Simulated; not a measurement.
Computed results, one entry a study.

HfCo5, from a guessed structure to a relaxed one. The structure is hexagonal, space group P6/mmm (No. 191). The conventional cell has a = 4.740 Å, b = 4.740 Å, c = 3.964 Å, α = 90.00°, β = 90.00°, γ = 120.00°. Nearest to Hf lie 6 Co at 2.74 Å. Nearest to Co lie 8 Co at 2.37 to 2.41 Å. Nearest to Co lie 9 Co at 2.41 to 2.74 Å and 3 Hf at 2.74 Å. Farther neighbours are not listed. The calculation used DFT, PBE, plane-wave PAW, files of the set soft_1, scalar-relativistic, ferromagnetic start, cell and ions relaxed at zero pressure; PAW set soft_1 (and 1 further level or step), with cutoff 420 eV, 7×7×8 k-mesh, Fermi-Dirac occupations, smearing width 0.05 eV, collinear spin, PAW set soft 1, starting moments 0 2 2 2 2 2 μB in one of its runs. The space group, relaxed is P6/mmm. The conventional cell is a = 4.740, b = 4.740, c = 3.964 Å; α = 90.0°, β = 90.0°, γ = 120.0°. The volume per atom is 12.85 Å³ (guess 11.21). The total moment is 6.53 μB in the cell of 6 atoms. It took 2 runs, 36 s in all on 4 threads of AMD EPYC 9R45 (Zen 5), shared host (the runs of this entry). HfCo5 relaxes to P6/mmm with a = 4.740, b = 4.740 and c = 3.964 Å. The guessed volume was 13 % too small. The run is spin-polarised, with a total moment of 6.53 μB a cell (absolute 8.06). Bands cross the Fermi level, so it is a metal or semimetal at this level. Spin-orbit coupling is left out, which can matter for elements this heavy.

[Hosts, paths, dates, database ids (printed as entryN), source tags and the programs' standing remarks are cut or masked in the printed files.]
